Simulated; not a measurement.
# What other settings do to the phonons of LiGeF3 (model cell, started as cubic perovskite with Ge in the octahedra)

Aim: a phonon run on LiGeF3 (model cell, started as cubic perovskite with Ge in the octahedra) at the usual settings, then tests of other inputs against it.

Method: DFT r2SCAN, scalar-relativistic, plane waves, PAW; PAW set soft_1.

The structure was built from a prototype and need not be the compound's stable phase.

## Step 1: The structure

The structure is cubic, space group Pm-3m (No. 221). The conventional cell has a = 4.340 Å, b = 4.340 Å, c = 4.340 Å, α = 90.00°, β = 90.00°, γ = 90.00°. Nearest to Li lie 12 F at 3.07 Å. Ge has 6 F at 2.17 Å nearest. Nearest to F lie 2 Ge at 2.17 Å. Farther neighbours and most contacts between anions are not listed.

## Step 2: Modes at Γ

The cell comes from relaxations at this level that are not shown. The zone centre comes first: it holds the modes that light can see, as far as symmetry allows. The response to a homogeneous field gives the Born charges and the dielectric tensor.

input.yaml

```yaml
crystal:
  lattice:
    - [4.3400973773, 0.0, 0.0]
    - [0.0, 4.3400973773, 0.0]
    - [0.0, 0.0, 4.3400973773]
  atoms:
    - { symbol: Li, position: [0.0, 0.0, 0.0] }
    - { symbol: Ge, position: [0.5, 0.5, 0.5] }
    - { symbol: F, position: [0.5, 0.5, 0.0] }
    - { symbol: F, position: [0.5, 0.0, 0.5] }
    - { symbol: F, position: [0.0, 0.5, 0.5] }
kpoints:
  mp_grid: { grid: [12, 12, 12] }
hamiltonian:
  xc: r2scan
  pseudopotentials: { kind: paw, paw: { folder: soft_1 } }
scf:
  occupations: { method: fixed }
output:
  eigenvalues: true
phonons:
  method: dfpt
  dielectric: true
  rigid_motions: translations
```

Started as:

```
$ dft run input.yaml --threads 8 --pin off --max-ram 16384MiB --backend cpu --events-out ev --progress --plain --runs-dir out
```

Numbers of over 12 decimals in the logs are rounded to 6 here.

The program printed:

```text
Engine: dft, x86_64-unknown-linux-gnu
Pseudopotentials: kind: paw
Pseudopotential: Li, paw, valence charge 3, recommended cutoff 500 eV (meta_gga), soft_1/Li.paw
Pseudopotential: Ge, paw, valence charge 14, recommended cutoff 500 eV (meta_gga), soft_1/Ge.paw
Pseudopotential: F, paw, valence charge 7, recommended cutoff 500 eV (meta_gga), soft_1/F.paw
Functional definition: r2SCAN
  parameter k0 = 0.174
  parameter k1 = 0.065
  parameter a1 = 4.9479
  exchange = r2scan_x(k0 = k0, k1 = k1, a1 = a1)
  correlation = r2scan_c
Crystal: 5 atoms, lattice volume = 81.752 Å³
Basis set: ecut = 500 eV, 2103 PW (Γ), exchange–correlation on 320×320×320 points (1000 copies of the dense FFT grid, shifted against one another)
Bands: 24, of which v1, the nominal top of the filled ones, is band 19 counted from 1 (18 counted from 0)
Symmetry: 48 space group operations
k-points: 518 of 1728 (irreducible under 2 space group operations, time reversal used)
Non-local potential: Li, projectors of the file, l = 0: 3, l = 1: 2, l = 2: 1
Non-local potential: Ge, projectors of the file, l = 0: 2, l = 1: 2, l = 2: 3, l = 3: 1
Non-local potential: F, projectors of the file, l = 0: 2, l = 1: 2, l = 2: 1
PAW form: soft (Blöchl's): semilocal exchange-correlation on the pseudo side does not see the compensation charge
PAW frozen core: Ge, regenerated for the run's functional (the file was generated under x = pbe(κ = 0.804, μ = 0.219515), c = pbe(β = 0.066725))
PAW frozen core: F, regenerated for the run's functional (the file was generated under x = pbe(κ = 0.804, μ = 0.219515), c = pbe(β = 0.066725))
PAW one-centre angular grid: Li, 302 points (default); XC on 295 of its mesh's 2161 points in the sphere
PAW one-centre angular grid: Ge, 590 points (default); XC on 160 Gauss nodes
PAW one-centre angular grid: F, 302 points (default); XC on 160 Gauss nodes
Initial density: superposition of atomic densities (chi_scale 0.1, normalization cell), built separately for each of the 2 bonded fragments (scf.initial_density.interfragment_charge_transfer: auto; true builds it for the cell as a whole; a typed value also counts as a typed key of the start: scf.initial_density.chi_scale says what that changes, if anything)
Initial wavefunctions: pseudopotential atomic-orbital guess
Functional: x = r2scan, c = r2scan; τ floored in thin density (d = 2e-4 eV/Å³)
SCF iter   1: F=—  HF=-6940.836441 eV  |F-HF|=—  |Δ(HF+E_count)|=         —  Δρ=7.38e-2  dr2=4.75e0  dr2_τ=2.86e-2  ethr=3.10e-3  ⟨swp⟩=4.8  Hψ=51941  notcnv=0  defer=1410
preconditioner: auto → Resta (q_TF=auto, 2.401 Å⁻¹)  ε∞=4.3  [insulator: Δε(μ)=1.163 eV  Ē_g=10.176 eV  n_scr=18 (ndim 8)  ℏωp=18.4 eV  f_vac=0.011  ε∞_Penn≈4.3]
SCF iter   2: F=—  HF=-6939.347831 eV  |F-HF|=—  |Δ(HF+E_count)|=    1.49e0  Δρ=3.10e-2  dr2=1.39e0  dr2_τ=2.20e-2  ethr=3.10e-3  ⟨swp⟩=2.8  Hψ=28636  notcnv=0  defer=1165
SCF iter   3: F=—  HF=-6938.978446 eV  |F-HF|=—  |Δ(HF+E_count)|=   3.69e-1  Δρ=1.76e-2  dr2=3.76e-1  dr2_τ=1.19e-2  ethr=3.10e-3  ⟨swp⟩=2.2  Hψ=23985  notcnv=0  defer=1016
SCF iter   4: F=—  HF=-6938.891760 eV  |F-HF|=—  |Δ(HF+E_count)|=   8.67e-2  Δρ=5.27e-3  dr2=4.07e-2  dr2_τ=6.28e-4  ethr=9.89e-4  ⟨swp⟩=4.0  Hψ=21615  notcnv=0  defer=1541
SCF iter   5: F=—  HF=-6938.893921 eV  |F-HF|=—  |Δ(HF+E_count)|=   2.16e-3  Δρ=3.99e-3  dr2=8.57e-3  dr2_τ=4.75e-4  ethr=1.07e-4  ⟨swp⟩=2.3  Hψ=27931  notcnv=0  defer=1533
SCF iter   6: F=—  HF=-6938.891424 eV  |F-HF|=—  |Δ(HF+E_count)|=   2.50e-3  Δρ=9.50e-4  dr2=6.60e-4  dr2_τ=2.77e-5  ethr=2.26e-5  ⟨swp⟩=2.0  Hψ=22285  notcnv=0  defer=1543
SCF iter   7: F=—  HF=-6938.892150 eV  |F-HF|=—  |Δ(HF+E_count)|=   7.26e-4  Δρ=2.70e-4  dr2=5.33e-5  dr2_τ=3.10e-6  ethr=1.74e-6  ⟨swp⟩=2.0  Hψ=22803  notcnv=0  defer=1543
SCF iter   8: F=—  HF=-6938.892170 eV  |F-HF|=—  |Δ(HF+E_count)|=   2.00e-5  Δρ=4.06e-5  dr2=1.20e-6  dr2_τ=4.45e-8  ethr=1.40e-7  ⟨swp⟩=2.0  Hψ=22366  notcnv=0  defer=1453
SCF iter   9: F=—  HF=-6938.892171 eV  |F-HF|=—  |Δ(HF+E_count)|=   1.72e-6  Δρ=9.52e-6  dr2=5.35e-8  dr2_τ=3.25e-9  ethr=3.17e-9  ⟨swp⟩=2.0  Hψ=22009  notcnv=0  defer=553
SCF iter  10: F=—  HF=-6938.892172 eV  |F-HF|=—  |Δ(HF+E_count)|=   8.56e-8  Δρ=1.64e-6  dr2=2.57e-9  dr2_τ=6.23e-11  ethr=1.41e-10  ⟨swp⟩=2.0  Hψ=21756  notcnv=0  defer=555
SCF iter  11: F=—  HF=-6938.892172 eV  |F-HF|=—  |Δ(HF+E_count)|=   3.55e-9  Δρ=4.69e-7  dr2=1.18e-10  dr2_τ=8.72e-12  ethr=6.78e-12  ⟨swp⟩=2.0  Hψ=21756  notcnv=0  defer=555
SCF iter  12: F=-6938.892172 eV  HF=-6938.892172 eV  |F-HF|=3.27e-11  |Δ(HF+E_count)|=  8.73e-11  Δρ=1.84e-7  dr2=1.92e-11  dr2_τ=9.81e-13  ethr=1.00e-12  ⟨swp⟩=11.8  Hψ=68633  notcnv=0
SCF 1 converged in 12 iterations: F = -6938.892172 eV  dr2 = 1.92e-11
  greatest PAW one-centre occupation: 0.999 electrons in one spin orbital (limit 2), on the Li atom at site 0 (counted from 0), in its partial waves of l = 0
DFPT response loops at Γ: preconditioner auto → none (the input reference at scf.mixing.eps_inf says where Resta's filter doesn't serve); β = 0.50; Broyden in place of MSR1
── the response to a field inside a basis, on 12×12×12 k-points: an SCF that follows is theirs, and a resumed run solves both again ──
Bands: 20, of which v1, the nominal top of the filled ones, is band 19 counted from 1 (18 counted from 0)
k-points: 56 of 1728
Initial density: handed on by an earlier stage of this run
Initial wavefunctions: pseudopotential atomic-orbital guess (no wavefunctions were taken with the density)
Eigensolver: Dense (56 Hₖ)
SCF iter   1: F=—  HF=-6938.886976 eV  |F-HF|=—  |Δ(HF+E_count)|=         —  Δρ=1.20e-4  dr2=1.54e-6  dr2_τ=5.15e-6  ethr=1.00e-1
preconditioner: auto → Resta (q_TF=auto, 2.401 Å⁻¹)  ε∞=3.0  [insulator: Δε(μ)=1.634 eV  Ē_g=17.487 eV  n_scr=18 (ndim 8)  ℏωp=24.6 eV  f_vac=0.291  ε∞_Penn≈3.0]
SCF iter   2: F=—  HF=-6938.886980 eV  |F-HF|=—  |Δ(HF+E_count)|=   3.32e-6  Δρ=6.37e-5  dr2=3.92e-7  dr2_τ=6.00e-7  ethr=4.06e-9
SCF iter   3: F=—  HF=-6938.886978 eV  |F-HF|=—  |Δ(HF+E_count)|=   1.57e-6  Δρ=1.74e-5  dr2=1.23e-7  dr2_τ=2.33e-8  ethr=1.03e-9
SCF iter   4: F=-6938.886977 eV  HF=-6938.886977 eV  |F-HF|=4.60e-9  |Δ(HF+E_count)|=   7.84e-7  Δρ=2.84e-6  dr2=2.37e-9  dr2_τ=5.01e-10  ethr=3.25e-10
SCF 1 converged in 4 iterations: F = -6938.886977 eV  dr2 = 2.37e-9
DFPT response loops at Γ: mixed as the last ones told, above
SCF converged after 12 iterations
Free energy (F): -6938.892172 eV
Harris-Foulkes:  -6938.892172 eV  (|F-HF|=3.27e-11)
Internal energy: -6938.892172 eV  (E = F + TS)
E sigma→0 (E₀):  -6938.892172 eV
Fermi energy:    4.737982 eV
--- Per-component energies (eV) ---
  E_band       = -475.245119
  E_kinetic    = 701.630610
  E_local      = -5003.896886  (includes V_loc(G=0)·N_el)
  E_nonlocal   = 449.361218
  E_hartree    = 2149.062625
  E_xc         = -304.325504
  E_vxc        = -419.173270  (∫ρ·V_xc dr)
  E_paw        = -2661.554976  (= ΣΔE_a)
  E_vpaw       = -531.519441  (= ΣTr[D̂ρ^β])
  E_aug_tail   = 0.001122  (compensation charges beyond the density's cutoff)
  E_vtau       = 30.226351  (kinetic-family band-sum trace: ∫τ·v_τ [+ j·A + Jᵃ·Aᵃ] dr)
  E_ewald      = -2267.990445
  E_core_change = -1.179936  (= ΣΔE_core)
  E_smearing   = -0.000000  (= −TS)
  E_closure    = -0.000000  (closes the sum)
  Σ components = -6938.892172   (vs F -6938.892172, Δ=0.00e0)
--- Band table (eV; the first three rows and the last of 518) ---
  k-point 0: bands = [... 15 lower, -1.3184, -1.3075, -1.3075, -1.3075, 6.1644, 10.2633, 10.2633, 10.2633, ... 1 higher]
  k-point 1: bands = [... 15 lower, -1.3143, -1.3106, -1.3106, -1.0403, 6.2176, 10.0035, 10.2681, 10.2681, ... 1 higher]
  k-point 2: bands = [... 15 lower, -1.3329, -1.3091, -1.3091, -0.4561, 6.3645, 9.4397, 10.2841, 10.2841, ... 1 higher]
  k-point 517: bands = [... 15 lower, -0.8871, -0.8871, -0.8871, 4.7380, 6.9069, 6.9069, 6.9069, 8.6974, ... 1 higher]
--- Phonons (Γ-DFPT): 4 representative perturbations + reference, on 518 of 1728 k-points (Σ response iterations 25) ---
  k mesh reduced under 2 symmetry operations, with k and −k counted as one. Each operation leaves every solved perturbation unchanged. A smaller set is not considered because the functional reads the kinetic-energy density
  ASR residual: 2.345e-4 → 0.000e0 eV/Å²; symmetrization residual: 4.540e-6 eV/Å²
  ASR residual per site (eV/Å²): 2.35e-4 4.54e-5 1.05e-4 1.05e-4 1.05e-4
  Γ frequencies (cm⁻¹): -308.10 -308.10 -308.10 -216.47 -216.47 -216.47 -83.78 -83.78 -83.78 0.00 0.00 0.00 155.43 155.43 155.43
  ε∞ (high-frequency dielectric tensor):
        3.424750    -0.000000     0.000000
       -0.000000     3.424750     0.000000
        0.000000     0.000000     3.424750
  softest optical mode at Γ: -308.10 cm⁻¹; the repairs (sum rule, projections) moved no ω² at Γ by more than (3.44 cm⁻¹)²
  Born effective charges Z* (e; rows j = field, columns β = displacement):
    site 0:
         1.24126   -0.00000    0.00000
         0.00000    1.24126   -0.00000
        -0.00000    0.00000    1.24126
    site 1:
         3.77829    0.00000    0.00000
         0.00000    3.77829    0.00000
        -0.00000    0.00000    3.77829
    site 2:
        -0.39021   -0.00000   -0.00000
         0.00000   -0.39021   -0.00000
        -0.00000    0.00000   -4.23914
    site 3:
        -0.39021    0.00000    0.00000
         0.00000   -4.23914   -0.00000
         0.00000    0.00000   -0.39021
    site 4:
        -4.23914   -0.00000    0.00000
        -0.00000   -0.39021   -0.00000
        -0.00000    0.00000   -0.39021
  Z* charge neutrality: 9.204e-4 e pre-enforcement
  solved inside a basis spanned on kpoints, on 12×12×12 k-points, its susceptibility summed on 16×16×16: ε∞ is read to err by 8.9e-3, Z* by 1.8e-2 e (field_mesh: kpoints solves on kpoints); Z* is corrected for what the basis lacks
  optical modes at Γ without the LO–TO term, one row a degenerate level:
      ω (cm⁻¹)  modes    IR ((D/Å)²/amu)
       -308.10      3            54.3301
       -216.47      3            37.7433
        -83.78      3             0.0000
        155.43      3             3.4722
  optical modes at Γ + LO–TO along q̂ = [1.0000, 0.0000, 0.0000]:
      ω (cm⁻¹)  modes    IR ((D/Å)²/amu)
       -308.10      2            36.2201
       -263.16      1             0.3270
       -216.47      2            25.1622
        -83.78      3             0.0000
        137.41      1             0.3759
        155.43      2             2.3148
        418.77      1            31.1456
  optical modes at Γ + LO–TO along q̂ = [0.0000, 1.0000, 0.0000]:
      ω (cm⁻¹)  modes    IR ((D/Å)²/amu)
       -308.10      2            36.2201
       -263.16      1             0.3270
       -216.47      2            25.1622
        -83.78      3             0.0000
        137.41      1             0.3759
        155.43      2             2.3148
        418.77      1            31.1456
  optical modes at Γ + LO–TO along q̂ = [0.0000, 0.0000, 1.0000]:
      ω (cm⁻¹)  modes    IR ((D/Å)²/amu)
       -308.10      2            36.2201
       -263.16      1             0.3270
       -216.47      2            25.1622
        -83.78      3             0.0000
        137.41      1             0.3759
        155.43      2             2.3148
        418.77      1            31.1456
```

Wall time 3.5 min (8 threads of AMD EPYC 7B13 (Zen 3), shared host); peak memory 11 GiB.

The column dr2 measures how far the density is from self-consistency, as an energy; F and HF (Harris–Foulkes) agree once it is small.

Numbers from this step:

```yaml
gap_on_the_k_mesh: 1.426 eV
volume_per_atom: 16.35 Å³
sum_rule_residual_before_enforcement: 2.35e-4 eV/Å²
miss_of_the_charge_sum_rule: 9.20e-4 e
estimated_error_of_the_dielectric_tensor: 0.008907
estimated_error_of_the_born_charges: 0.01767 e
point_group: m-3m
highest_optical_mode_at_the_zone_centre_no_lo_to_term: 155.4 cm⁻¹
lowest_optical_zone_centre_mode: -308.1 cm⁻¹
mean_high_frequency_dielectric_constant: 3.425
largest_born_charge_third_of_the_trace: 3.778 e
top_of_the_zone_centre_spectrum_with_the_field: 418.8 cm⁻¹
```

Without the LO-TO term. Patterns of degenerate modes are one choice out of their space. The modes at Γ (shares of kinetic energy by element, %) (negative means imaginary):

| mode | frequency (cm⁻¹) | symmetry | Li % | Ge % | F % |
| --- | --- | --- | --- | --- | --- |
| 1 | -308.1 | T1u | 1 | 5 | 94 |
| 2 | -308.1 | T1u | 1 | 5 | 94 |
| 3 | -308.1 | T1u | 1 | 5 | 94 |
| 4 | -216.5 | T1u | 77 | 2 | 21 |
| 5 | -216.5 | T1u | 77 | 2 | 21 |
| 6 | -216.5 | T1u | 77 | 2 | 21 |
| 7 | -83.8 | T2u | 0 | 0 | 100 |
| 8 | -83.8 | T2u | 0 | 0 | 100 |
| 9 | -83.8 | T2u | 0 | 0 | 100 |
| 10 | 0.0 | acoustic | 5 | 53 | 42 |
| 11 | 0.0 | acoustic | 5 | 53 | 42 |
| 12 | 0.0 | acoustic | 5 | 53 | 42 |
| 13 | 155.4 | T1u | 17 | 40 | 44 |
| 14 | 155.4 | T1u | 17 | 40 | 44 |
| 15 | 155.4 | T1u | 17 | 40 | 44 |

Displacements in mode 2 (-308.1 cm⁻¹), the largest set to 1:
```
Li1  0.00  0.07  0.18
Ge2  0.00 -0.05 -0.13
F3   0.00 -0.10  1.00
F4   0.00  0.36 -0.28
F5   0.00 -0.10 -0.28
```

Displacements in mode 13 (155.4 cm⁻¹), the largest set to 1:
```
Li1 -0.04  0.63 -1.00
Ge2  0.02 -0.30  0.48
F3  -0.03  0.44 -0.08
F4  -0.03  0.05 -0.69
F5   0.00  0.44 -0.69
```

Before it was imposed, the acoustic sum rule was missed by 2.3e-4 eV/Å² and the charge sum rule by 9.2e-4 e. Small misses are needed for a sound result but don't prove that mesh and cutoff are converged. The lowest optical mode is imaginary, 308.1i cm⁻¹, so the energy falls along it.

(Continued in part 2 of 2.)

[Logs are printed without paths, hosts, clocks, repeated set-up lines and the standing remarks that a program may print on its own settings, such as how far it seeks lower states.]

[Hosts, paths, dates, database ids (printed as entryN), source tags and the programs' standing remarks are cut or masked in the printed files.]
